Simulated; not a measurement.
# Phonons of LiTi in the Bh ordering

Question: is the lattice of LiTi in the Bh ordering stable, and if so, what are its coupling constant and resistivity?

Calculated with an electronic-structure code; DFT PBEsol, scalar-relativistic, plane waves, PAW.

The structure was built from a prototype and need not be the compound's stable phase.

## (1) The structure

It takes space group P-6m2 (No. 187, hexagonal). Conventional cell: a = 3.019 Å, b = 3.019 Å, c = 4.930 Å, α = 90.00°, β = 90.00°, γ = 120.00°. Nearest to Li lie 6 Li at 3.02 Å and 6 Ti at 3.02 Å. Nearest to Ti lie 6 Ti at 3.02 Å and 6 Li at 3.02 Å. Farther neighbours are not listed.

## (2) Relaxing cell and atoms

Lattice constant and positions set the bands and the force constants, so the cell is relaxed first.

Input file input.yaml:

```yaml
crystal:
  lattice:
    - [3.01882, 0.0, 0.0]
    - [-1.50941, 2.61438, 0.0]
    - [0.0, 0.0, 4.92974]
  atoms:
    - { symbol: Li, position: [0.33333333, 0.66666667, 0.25] }
    - { symbol: Ti, position: [0.66666667, 0.33333333, 0.75] }
kpoints:
  mp_grid: { grid: [12, 12, 6] }
hamiltonian:
  xc: pbesol
scf:
  occupations: { method: gaussian, width: 0.1 }
output:
  forces: true
  stress: true
  eigenvalues: true
  write_density: true
  write_potential: true
  elf: true
  volumetric_format: npy
relax:
  adjacent_minimum: "off"
  f_tol: 0.005
  max_steps: 80
  cell: { stress_tol: 0.05 }
```

On the command line:

```console
$ dft run input.yaml --threads 4 --pin off --max-ram 8192MiB --backend cpu --events-out ev --progress --plain --runs-dir out
```

Numbers of over 12 decimals in the logs are rounded to 6 here.

What it wrote:

```text
Engine: dft, aarch64-unknown-linux-gnu
Pseudopotentials: kind: paw
Pseudopotential: Li, paw, valence charge 3, recommended cutoff 420 eV (normal), Li.paw
Pseudopotential: Ti, paw, valence charge 12, recommended cutoff 420 eV (normal), Ti.paw
Functional definition: PBEsol
  exchange = pbesol_x
  correlation = pbesol_c
Crystal: 2 atoms, lattice volume = 38.907 Å³
Basis set: ecut = 420 eV, 749 PW (Γ), exchange–correlation on 48×48×72 points (8 copies of the dense FFT grid, shifted against one another)
Bands: 12, of which v1, the nominal top of the filled ones, is band 8 counted from 1 (7 counted from 0)
Symmetry: 12 space group operations
Space group: P-6m2 (ITA 187), of the structure as read, at distance tolerance 3.4e-5 Å
k-points: 76 of 864 (time reversal used)
Non-local potential: Li, projectors of the file, l = 0: 3, l = 1: 2, l = 2: 1
Non-local potential: Ti, projectors of the file, l = 0: 3, l = 1: 2, l = 2: 3, l = 3: 1
PAW form: soft (Blöchl's): semilocal exchange-correlation on the pseudo side does not see the compensation charge
PAW frozen core: Ti, regenerated for the run's functional, and the local potential with it (the file was generated under x = pbe(κ = 0.804, μ = 0.219515), c = pbe(β = 0.066725))
PAW one-centre angular grid: Li, 110 points (default); XC on 64 Gauss nodes
PAW one-centre angular grid: Ti, 590 points (default); XC on 64 Gauss nodes
Initial density: superposition of atomic densities (neutral atoms: chi_scale 0, normalization atom), corrected by the library's trained network
Initial wavefunctions: pseudopotential atomic-orbital guess
Functional: x = pbesol(κ = 0.804, μ = 0.123457), c = pbesol(β = 0.046)
SCF iter   1: F=—  HF=-2675.939835 eV  |F-HF|=—  |Δ(HF+E_count)|=         —  Δρ=2.88e-3  dr2=5.61e-3  ethr=1.77e-3  ⟨swp⟩=4.1  Hψ=4557  notcnv=0
preconditioner: auto → none  [metal: Δε(μ)=0.021 eV  Ē_g=3.011 eV  σ=0.100 eV  W_gap=0.12  n_scr=2 (ndim 8)  ℏωp=13.3 eV  f_vac=0.000  D(μ)=3.62/eV (n_scr^D=36)  sad-step TF]
SCF iter   2: F=—  HF=-2675.938557 eV  |F-HF|=—  |Δ(HF+E_count)|=   1.28e-3  Δρ=1.93e-3  dr2=3.96e-3  ethr=3.74e-5  ⟨swp⟩=1.0  Hψ=1520  notcnv=0
SCF iter   3: F=—  HF=-2675.937713 eV  |F-HF|=—  |Δ(HF+E_count)|=   8.45e-4  Δρ=6.14e-4  dr2=2.12e-4  ethr=2.64e-5  ⟨swp⟩=2.0  Hψ=1038  notcnv=0
SCF iter   4: F=—  HF=-2675.937678 eV  |F-HF|=—  |Δ(HF+E_count)|=   3.45e-5  Δρ=3.54e-4  dr2=8.29e-5  ethr=1.41e-6  ⟨swp⟩=2.1  Hψ=1171  notcnv=0
SCF iter   5: F=—  HF=-2675.937651 eV  |F-HF|=—  |Δ(HF+E_count)|=   2.70e-5  Δρ=8.18e-5  dr2=6.01e-6  ethr=5.52e-7  ⟨swp⟩=1.0  Hψ=910  notcnv=0
SCF iter   6: F=—  HF=-2675.937650 eV  |F-HF|=—  |Δ(HF+E_count)|=   1.13e-6  Δρ=1.78e-5  dr2=2.08e-7  ethr=4.01e-8  ⟨swp⟩=1.4  Hψ=946  notcnv=0
SCF iter   7: F=-2675.937650 eV  HF=-2675.937650 eV  |F-HF|=1.74e-9  |Δ(HF+E_count)|=   3.21e-8  Δρ=1.73e-6  dr2=2.40e-9  ethr=6.67e-10  ⟨swp⟩=6.4  Hψ=3866  notcnv=0
SCF 1 converged in 7 iterations: F = -2675.937650 eV  dr2 = 2.40e-9
  greatest PAW one-centre occupation: 1.000 electrons in one spin orbital (limit 2), on the Li atom at site 0 (counted from 0), in its partial waves of l = 0
relax step   1: F+E_penalty+E_count = -2675.93764991 eV  Δ(F+E_penalty+E_count) = +0.000e0 eV  max|allowed force component| = 7.401e-17 eV/Å  Δτ_max = 0.0000 Å  P = -7.434 GPa  Ω = 38.907 Å³  (7 SCF iters, dr2 threshold 1.00e-7 eV, accepted)
Crystal: 2 atoms, lattice volume = 35.314 Å³
Basis set: ecut = 420 eV, 713 PW (Γ), exchange–correlation on 48×48×72 points (8 copies of the dense FFT grid, shifted against one another)
Initial density: handed on by an earlier stage of this run
Initial wavefunctions: those handed on with the density
iter 1 solved again at ethr=4.97e-5 eV; its pass at ethr=3.10e-3 eV (dr2=7.45e-3 eV) is discarded
SCF iter   1: F=—  HF=-2676.163237 eV  |F-HF|=—  |Δ(HF+E_count)|=         —  Δρ=4.40e-3  dr2=7.77e-3  ethr=4.97e-5  ⟨swp⟩=1.0  Hψ=5936  notcnv=0
preconditioner: auto → none  [metal: Δε(μ)=0.029 eV  Ē_g=3.389 eV  σ=0.100 eV  W_gap=0.16  n_scr=2 (ndim 8)  ℏωp=14.0 eV  f_vac=0.000  D(μ)=3.06/eV (n_scr^D=36)]
SCF iter   2: F=—  HF=-2676.161275 eV  |F-HF|=—  |Δ(HF+E_count)|=   1.96e-3  Δρ=1.71e-3  dr2=1.26e-3  ethr=4.97e-5  ⟨swp⟩=2.0  Hψ=1234  notcnv=0
SCF iter   3: F=—  HF=-2676.161169 eV  |F-HF|=—  |Δ(HF+E_count)|=   1.06e-4  Δρ=5.55e-4  dr2=1.07e-4  ethr=8.41e-6  ⟨swp⟩=1.7  Hψ=994  notcnv=0
SCF iter   4: F=—  HF=-2676.161153 eV  |F-HF|=—  |Δ(HF+E_count)|=   1.55e-5  Δρ=1.45e-4  dr2=2.93e-6  ethr=7.15e-7  ⟨swp⟩=2.0  Hψ=1085  notcnv=0
iter 5 did not close the SCF: its close was put off for the readings that it lacked (scf_convergence_deferred on its scf_iter line)
SCF iter   5: F=-2676.161156 eV  HF=-2676.161156 eV  |F-HF|=2.17e-8  |Δ(HF+E_count)|=   2.33e-6  Δρ=1.34e-5  dr2=3.98e-8  ethr=1.95e-8  ⟨swp⟩=2.7  Hψ=1304  notcnv=0
SCF iter   6: F=-2676.161156 eV  HF=-2676.161156 eV  |F-HF|=4.43e-10  |Δ(HF+E_count)|=   2.59e-8  Δρ=2.10e-6  dr2=1.28e-9  ethr=2.65e-10  ⟨swp⟩=4.5  Hψ=4529  notcnv=0
SCF 2 converged in 6 iterations: F = -2676.161156 eV  dr2 = 1.28e-9
relax step   2: F+E_penalty+E_count = -2676.16115557 eV  Δ(F+E_penalty+E_count) = -2.235e-1 eV  max|allowed force component| = 7.748e-17 eV/Å  Δτ_max = 0.0000 Å  P = -3.933 GPa  Ω = 35.314 Å³  energy of the carried Pulay correction = +1.218e-4 eV  (6 SCF iters, dr2 threshold 2.00e-7 eV, accepted)
Crystal: 2 atoms, lattice volume = 32.870 Å³
Basis set: ecut = 420 eV, 659 PW (Γ), exchange–correlation on 48×48×72 points (8 copies of the dense FFT grid, shifted against one another)
iter 1 solved again at ethr=2.96e-4 eV; its pass at ethr=3.10e-3 eV (dr2=4.44e-2 eV) is discarded
SCF iter   1: F=—  HF=-2676.299738 eV  |F-HF|=—  |Δ(HF+E_count)|=         —  Δρ=6.34e-3  dr2=4.52e-2  ethr=2.96e-4  ⟨swp⟩=1.0  Hψ=6052  notcnv=0
preconditioner: auto → none  [metal: Δε(μ)=0.019 eV  Ē_g=3.744 eV  σ=0.100 eV  W_gap=0.11  n_scr=2 (ndim 8)  ℏωp=14.5 eV  f_vac=0.000  D(μ)=2.24/eV (n_scr^D=22)]
SCF iter   2: F=—  HF=-2676.292643 eV  |F-HF|=—  |Δ(HF+E_count)|=   7.10e-3  Δρ=2.66e-3  dr2=1.69e-3  ethr=2.96e-4  ⟨swp⟩=1.9  Hψ=1053  notcnv=0
SCF iter   3: F=—  HF=-2676.292484 eV  |F-HF|=—  |Δ(HF+E_count)|=   1.59e-4  Δρ=1.09e-3  dr2=2.32e-4  ethr=1.13e-5  ⟨swp⟩=2.1  Hψ=1096  notcnv=0
SCF iter   4: F=—  HF=-2676.292569 eV  |F-HF|=—  |Δ(HF+E_count)|=   8.48e-5  Δρ=2.65e-4  dr2=1.16e-5  ethr=1.54e-6  ⟨swp⟩=1.1  Hψ=927  notcnv=0
SCF iter   5: F=—  HF=-2676.292557 eV  |F-HF|=—  |Δ(HF+E_count)|=   1.23e-5  Δρ=2.29e-5  dr2=9.31e-8  ethr=7.76e-8  ⟨swp⟩=2.3  Hψ=1321  notcnv=0
SCF iter   6: F=-2676.292557 eV  HF=-2676.292557 eV  |F-HF|=1.18e-10  |Δ(HF+E_count)|=   5.43e-8  Δρ=1.69e-6  dr2=5.81e-10  ethr=6.21e-10  ⟨swp⟩=5.4  Hψ=4926  notcnv=0
SCF 3 converged in 6 iterations: F = -2676.292557 eV  dr2 = 5.81e-10
relax step   3: F+E_penalty+E_count = -2676.29255676 eV  Δ(F+E_penalty+E_count) = -1.314e-1 eV  max|allowed force component| = 4.163e-17 eV/Å  Δτ_max = 0.0000 Å  P = -0.008 GPa  Ω = 32.870 Å³  energy of the carried Pulay correction = +2.151e-4 eV  (6 SCF iters, dr2 threshold 2.00e-7 eV, accepted)
[...]
relax step   4: F+E_penalty+E_count = -2676.30106785 eV  Δ(F+E_penalty+E_count) = -8.511e-3 eV  max|allowed force component| = 1.503e-17 eV/Å  Δτ_max = 0.0000 Å  P = +0.576 GPa  Ω = 32.765 Å³  energy of the carried Pulay correction = +2.226e-4 eV  (6 SCF iters, dr2 threshold 2.00e-7 eV, accepted)
[...]
relax step   5: F+E_penalty+E_count = -2676.30257121 eV  Δ(F+E_penalty+E_count) = -1.503e-3 eV  max|allowed force component| = 2.776e-17 eV/Å  Δτ_max = 0.0000 Å  P = +0.035 GPa  Ω = 33.036 Å³  energy of the carried Pulay correction = +2.119e-4 eV  (6 SCF iters, dr2 threshold 2.00e-7 eV, accepted)
[...]
relax step   6: F+E_penalty+E_count = -2676.30257473 eV  Δ(F+E_penalty+E_count) = -3.518e-6 eV  max|allowed force component| = 2.660e-17 eV/Å  Δτ_max = 0.0000 Å  P = +0.001 GPa  Ω = 33.054 Å³  energy of the carried Pulay correction = +2.112e-4 eV  (6 SCF iters, accepted)
Basis set: ecut = 420 eV, 659 PW (Γ), exchange–correlation on 40×40×72 points (8 copies of the dense FFT grid, shifted against one another)
Initial wavefunctions: pseudopotential atomic-orbital guess (no wavefunctions were taken with the density)
iter 1 solved again at ethr=1.32e-8 eV; its pass at ethr=3.10e-3 eV (dr2=1.99e-6 eV) is discarded
SCF iter   1: F=—  HF=-2676.302298 eV  |F-HF|=—  |Δ(HF+E_count)|=         —  Δρ=1.79e-4  dr2=6.53e-7  ethr=1.32e-8  ⟨swp⟩=2.4  Hψ=6925  notcnv=0
preconditioner: auto → none  [metal: Δε(μ)=0.006 eV  Ē_g=3.801 eV  σ=0.100 eV  W_gap=0.04  n_scr=2 (ndim 8)  ℏωp=14.4 eV  f_vac=0.000  D(μ)=2.22/eV (n_scr^D=22)]
SCF iter   2: F=—  HF=-2676.302289 eV  |F-HF|=—  |Δ(HF+E_count)|=   8.76e-6  Δρ=8.91e-5  dr2=1.69e-7  ethr=4.35e-9  ⟨swp⟩=2.6  Hψ=1486  notcnv=0
SCF iter   3: F=—  HF=-2676.302288 eV  |F-HF|=—  |Δ(HF+E_count)|=   1.54e-6  Δρ=8.23e-6  dr2=2.38e-8  ethr=1.13e-9  ⟨swp⟩=2.1  Hψ=1392  notcnv=0
SCF iter   4: F=—  HF=-2676.302288 eV  |F-HF|=—  |Δ(HF+E_count)|=   1.16e-8  Δρ=2.92e-6  dr2=6.79e-10  ethr=1.59e-10  ⟨swp⟩=2.1  Hψ=1145  notcnv=0
SCF iter   5: F=—  HF=-2676.302288 eV  |F-HF|=—  |Δ(HF+E_count)|=  9.47e-10  Δρ=5.87e-7  dr2=3.70e-11  ethr=4.52e-12  ⟨swp⟩=1.8  Hψ=1267  notcnv=0
SCF iter   6: F=-2676.302288 eV  HF=-2676.302288 eV  |F-HF|=4.55e-13  |Δ(HF+E_count)|=  2.00e-11  Δρ=2.36e-8  dr2=1.46e-13  ethr=1.00e-12  ⟨swp⟩=4.6  Hψ=3012  notcnv=0
SCF 7 converged in 6 iterations: F = -2676.302288 eV  dr2 = 1.46e-13
relax step   7: F+E_penalty+E_count = -2676.30228771 eV  Δ(F+E_penalty+E_count) = +2.870e-4 eV  max|allowed force component| = 3.238e-17 eV/Å  Δτ_max = 0.0000 Å  P = +0.016 GPa  Ω = 33.054 Å³  stress off target by 2.96e-2 GPa  SCF on the basis re-selected at this cell (its energy is not comparable with the rows above)  (6 SCF iters)
basis re-selected at this cell: Δ(F+E_penalty+E_count) = +2.870e-4 eV, ΔP = +0.016 GPa vs the last step (what re-selecting the basis moved, of the pressure what is left beyond the Pulay correction that the steps carried, after the strain that the cell walked since its last selection, with what the two solves' SCF thresholds leave and, on support functions, any second-order correction that the steps lacked; it is no measure of the basis error at this ecutwfc). The dense FFT grid was sized anew with the basis: this SCF ran on 20×20×36 points, the steps before it on 24×24×36, so part of this shift can come from that change (see relax.cell in the input reference). [rest of the remark cut]
SCF converged after 6 iterations
Free energy (F): -2676.302288 eV
Harris-Foulkes:  -2676.302288 eV  (|F-HF|=4.55e-13)
Internal energy: -2676.291202 eV  (E = F + TS)
E sigma→0 (E₀):  -2676.296745 eV
Entropy (-TS):   -0.011085 eV (-5.543 meV/atom)
Fermi energy:    7.542804 eV
--- Per-component energies (eV) ---
  E_band       = -290.353498
  E_kinetic    = 295.550564
  E_local      = -1380.739186  (includes V_loc(G=0)·N_el)
  E_nonlocal   = -22.204126
  E_hartree    = 567.569665
  E_xc         = -106.807551
  E_vxc        = -134.614885  (∫ρ·V_xc dr)
  E_paw        = -1042.918843  (= ΣΔE_a)
  E_vpaw       = -183.485310  (= ΣTr[D̂ρ^β])
  E_aug_tail   = 0.000129  (compensation charges beyond the density's cutoff)
  E_ewald      = -986.881237
  E_core_change = 0.139384  (= ΣΔE_core)
  E_smearing   = -0.011085  (= −TS)
  E_closure    = -0.000000  (closes the sum)
  Σ components = -2676.302288   (vs F -2676.302288, Δ=0.00e0)
--- Forces (eV/Å), atoms counted from 1 ---
  atom   1  Li    -0.00000000    -0.00000000     0.00000000
  atom   2  Ti     0.00000000     0.00000000    -0.00000000
  max |Σ_I F_I| component: 1.85e-17 eV/Å
--- Stress (GPa, compression-positive) ---
        0.009770      -0.000000      -0.000000
       -0.000000       0.009770       0.000000
       -0.000000       0.000000       0.029647
  P = ⅓ Tr σ = 0.0164 GPa (0.164 kbar)
--- Band table (eV; the first three rows and the last of 76) ---
  k-point 0: bands = [... 4 lower, -24.4591, 2.6284, 6.0120, 6.8460, 8.8865, 8.8865, 10.9605, 10.9605]
  k-point 1: bands = [... 4 lower, -24.4591, 2.7165, 5.7258, 6.8933, 8.8870, 8.8870, 10.9589, 10.9589]
  k-point 2: bands = [... 4 lower, -24.4591, 2.9308, 5.1993, 6.9393, 8.8879, 8.8879, 10.9556, 10.9556]
  k-point 75: bands = [... 4 lower, -24.8669, 7.5949, 7.6674, 7.7983, 7.9082, 9.6980, 10.9656, 12.5664]
--- Relaxed structure (6 steps of the walk, 6 accepted, 1 SCFs on fresh bases) ---
  F+E_penalty+E_count = -2676.30228771 eV   max|allowed force component| = 3.238e-17 eV/Å   (the final SCF, on the basis selected at the relaxed cell)
  cell:  # Å, volume = 33.0544 Å³
    - [2.696501, 0, 2.34377720641117e-18]
    - [-1.348250, 2.335238, -1.1718886032055848e-18]
    - [3.827389766777727e-18, 0, 5.249248]
  atoms:
    - { symbol: Li, position: [0.333333, 0.666667, 0.250000] }
    - { symbol: Ti, position: [0.666667, 0.333333, 0.75] }
```

The job ended after 6.3 s (4 threads of Arm Neoverse V2, shared host; peak memory 0.39 GiB).

Step by step:

| step | energy less that of the first step (eV) | largest force component (eV/Å) | pressure (GPa) | volume (Å³) |
| --- | --- | --- | --- | --- |
| 1 | 0.0000 | 0.0000 | -7.43 | 38.91 |
| 2 | -0.2235 | 0.0000 | -3.93 | 35.31 |
| 3 | -0.3549 | 0.0000 | -0.01 | 32.87 |
| 4 | -0.3634 | 0.0000 | 0.58 | 32.76 |
| 5 | -0.3649 | 0.0000 | 0.03 | 33.04 |
| 6 | -0.3649 | 0.0000 | 0.00 | 33.05 |
| 7* | -0.3646 | 0.0000 | 0.02 | 33.05 |

Relaxation steps marked * repeat the geometry before them on a plane-wave basis chosen anew for their cell, so energy and pressure can jump there.

The run keeps the 12 symmetry operations that it works with, so distortions that break them were not tested.

| conventional cell, symmetrised | before | after | change |
| --- | --- | --- | --- |
| a (Å) | 3.019 | 2.697 | -10.7 % |
| b (Å) | 3.019 | 2.697 | -10.7 % |
| c (Å) | 4.930 | 5.249 | +6.5 % |
| volume (Å³/atom) | 19.45 | 16.53 | -15.0 % |

Final coordinates:

```xyz
2
Lattice="2.6965 0.0000 0.0000 -1.3483 2.3352 0.0000 0.0000 0.0000 5.2492" Properties=species:S:1:pos:R:3 pbc="T T T"
Li    0.0000    1.5568    1.3123
Ti    1.3483    0.7784    3.9369
```

Numbers from this step:

```yaml
pressure: 0.01640 GPa
volume_per_atom: 16.53 Å³
metallic_on_mesh: yes
gap_on_the_k_mesh: 0 eV
```

ELF in the ac plane at fractional y = 0.333, with atoms of Ti within 0.2 Å of it. It is the smooth field of the valence electrons, not physical close to the nuclei.

Ten even steps from '_' (0.01) to '@' (0.67):
```
==**%%##**--....________..::
::++****==::....::::::......
::--++==::..::==**####**--::
::::==--::::++%%@@@@@@@@##==
::::--::::--##@@%%****%%@@**
--::::::::==%%%%==....**@@##
--::::::::++%%%%--____==@@##
--::::::::==%%@@**--==##@@##
::::----::--**@@@@%%@@@@%%++
..--====::::--**%%@@@@%%++::
::==**++--....::==++==--::..
--**####++::....__....__....
++##%%%%##==::..______....--
##%%@@@@%%**==--::....::--++
##%%%%%%%%##**++========++**
****++++**********++++******
--::::::::--++++********++==
..______....--==++++++++==::
____________..--==++++==--..
____________..::========::__
____________..--==++++==::..
__________..::--++++++++--..
::........::==++********++--
++==----==++****************
############****++++++++**##
##%%@@@@%%##++==--::----==**
**%%@@%%##++--::........::==
```
Columns run along a (2.7 Å), rows up along c (5.2 Å). Atoms in or near the plane, at fractional coordinates: Ti at (0.67, 0.75).

Electrostatic potential energy in the ac plane at fractional y = 0.333, with atoms of Ti within 0.2 Å of it. With pseudopotentials it is smooth inside the atoms' cores, unlike the true potential.

Ten even steps from '_' (-30 eV) to '@' (10 eV):
```
@@@@@@@@@@@@@@%%%%%%%%%%%%@@
@@@@@@@@@@@@%%##**++++**##%%
%%@@@@@@@@%%**==--::::--++##
##%%@@@@%%**==::..____..::++
**%%%%%%##++::__________..--
++##%%%%##==..____________::
++##%%%%##==..____________::
++%%%%%%##==::____________::
##%%%%%%%%**--..________::==
%%%%@@@@%%##++--......::--**
%%@@@@@@@@%%##**======++**%%
@@@@@@@@@@@@%%%%########%%%%
@@@@@@@@@@@@@@@@%%%%%%%%@@@@
@@@@@@@@@@@@@@@@@@@@@@@@@@@@
@@@@@@@@@@@@@@@@@@@@@@@@@@@@
@@@@@@@@@@@@@@@@@@@@@@@@@@@@
@@@@@@@@@@@@@@@@@@@@@@@@@@@@
@@@@%%@@@@@@@@@@@@@@@@@@@@@@
@@%%%%%%%%@@@@@@@@@@@@@@@@@@
%%%%%%%%%%%%@@@@@@@@@@@@@@@@
%%%%%%%%%%@@@@@@@@@@@@@@@@@@
@@%%%%%%%%@@@@@@@@@@@@@@@@@@
@@@@@@@@@@@@@@@@@@@@@@@@@@@@
@@@@@@@@@@@@@@@@@@@@@@@@@@@@
@@@@@@@@@@@@@@@@@@@@@@@@@@@@
@@@@@@@@@@@@@@@@@@@@@@@@@@@@
@@@@@@@@@@@@@@@@@@@@@@@@@@@@
```
Columns run along a (2.7 Å; values clipped at the 3rd and 97th percentile), rows up along c (5.2 Å). Atoms in or near the plane, at fractional coordinates: Ti at (0.67, 0.75).

Valence density in the ac plane at fractional y = 0.333, with atoms of Ti within 0.2 Å of it. It is the smooth field of the valence electrons, not physical close to the nuclei.

Values in e/Å³, 24 rows by 14 columns, each cell a mean:
```
 0  0  0  0  0  0  0  0  0  0  0  0  0  0
 0  0  0  0  0  0  0  0  1  1  1  0  0  0
 0  0  0  0  0  0  1  1  2  3  2  2  1  0
 0  0  0  0  0  0  1  3  5  6  6  4  2  1
 1  0  0  0  0  1  2  5  8  9  9  7  4  2
 1  0  0  0  0  1  3  6  9 10 10  8  5  2
 1  0  0  0  0  1  2  5  8  9  9  7  4  2
 0  0  0  0  0  1  1  3  5  7  6  5  3  1
 0  0  0  0  0  0  1  1  2  3  2  2  1  0
 0  0  0  0  0  0  0  0  1  1  1  0  0  0
 0  0  0  0  0  0  0  0  0  0  0  0  0  0
 0  0  0  0  0  0  0  0  0  0  0  0  0  0
 0  0  0  0  0  0  0  0  0  0  0  0  0  0
 0  0  0  0  0  0  0  0  0  0  0  0  0  0
 0  0  0  0  0  0  0  0  0  0  0  0  0  0
 0  0  0  0  0  0  0  0  0  0  0  0  0  0
 0  0  0  0  0  0  0  0  0  0  0  0  0  0
 0  0  0  0  0  0  0  0  0  0  0  0  0  0
 0  0  0  0  0  0  0  0  0  0  0  0  0  0
 0  0  0  0  0  0  0  0  0  0  0  0  0  0
 0  0  0  0  0  0  0  0  0  0  0  0  0  0
 0  0  0  0  0  0  0  0  0  0  0  0  0  0
 0  0  0  0  0  0  0  0  0  0  0  0  0  0
 0  0  0  0  0  0  0  0  0  0  0  0  0  0
```
Columns run along a (2.7 Å), rows up along c (5.2 Å). Atoms in or near the plane, at fractional coordinates: Ti at (0.67, 0.75).

The largest force is now zero by symmetry and the largest stress component 0.030 GPa.

## (3) Relaxing cell and atoms

The relaxation is repeated from the new cell as a check.

input.yaml, the sections that differ from step 2:

```yaml
crystal:
  lattice:
    - [2.6965008807, 0.0, 0.0]
    - [-1.3482504404, 2.335238264, 0.0]
    - [0.0, 0.0, 5.2492478605]
  atoms:
    - { symbol: Li, position: [0.3333333333, 0.6666666667, 0.25] }
    - { symbol: Ti, position: [0.6666666667, 0.3333333333, 0.75] }
output:
  forces: true
  stress: true
  eigenvalues: true
# kpoints, hamiltonian, scf, relax: as in step 2
```

What it wrote:

```text
[the first part of the log is left out]
  E_xc         = -106.807551
  E_vxc        = -134.614885  (∫ρ·V_xc dr)
  E_paw        = -1042.918842  (= ΣΔE_a)
  E_vpaw       = -183.485311  (= ΣTr[D̂ρ^β])
  E_aug_tail   = 0.000129  (compensation charges beyond the density's cutoff)
  E_ewald      = -986.881237
  E_core_change = 0.139384  (= ΣΔE_core)
  E_smearing   = -0.011085  (= −TS)
  E_closure    = 0.000000  (closes the sum)
  Σ components = -2676.302288   (vs F -2676.302288, Δ=0.00e0)
[...]
--- Stress (GPa, compression-positive) ---
        0.009771      -0.000000       0.000000
       -0.000000       0.009771       0.000000
        0.000000       0.000000       0.029647
  P = ⅓ Tr σ = 0.0164 GPa (0.164 kbar)
--- Band table (eV; the first three rows and the last of 76) ---
[...]
--- Relaxed structure (1 steps of the walk, 1 accepted, 1 SCFs on fresh bases) ---
[...]
cell:  # Å, volume = 33.0544 Å³
    - [2.696501, 2.8867512600097706e-11, 0.0]
    - [-1.348250, 2.335238, 0.0]
    - [0.0, 0.0, 5.2492478605]
  atoms:
    - { symbol: Li, position: [0.333333, 0.666667, 0.250000] }
    - { symbol: Ti, position: [0.666667, 0.333333, 0.750000] }
```

Run time: 1.6 s. Hardware: 4 threads; peak memory 0.36 GiB.

Little changed from the start: no atom moved by 0.005 Å and no cell edge by 0.1 %.

The largest force is now zero by symmetry and the largest stress component 0.030 GPa.

(Continued in part 2 of 3.)

[Logs are printed without paths, hosts, clocks, repeated set-up lines and the standing remarks that a program may print on its own settings, such as how far it seeks lower states.]

[Hosts, paths, dates, database ids (printed as entryN), source tags and the programs' standing remarks are cut or masked in the printed files.]
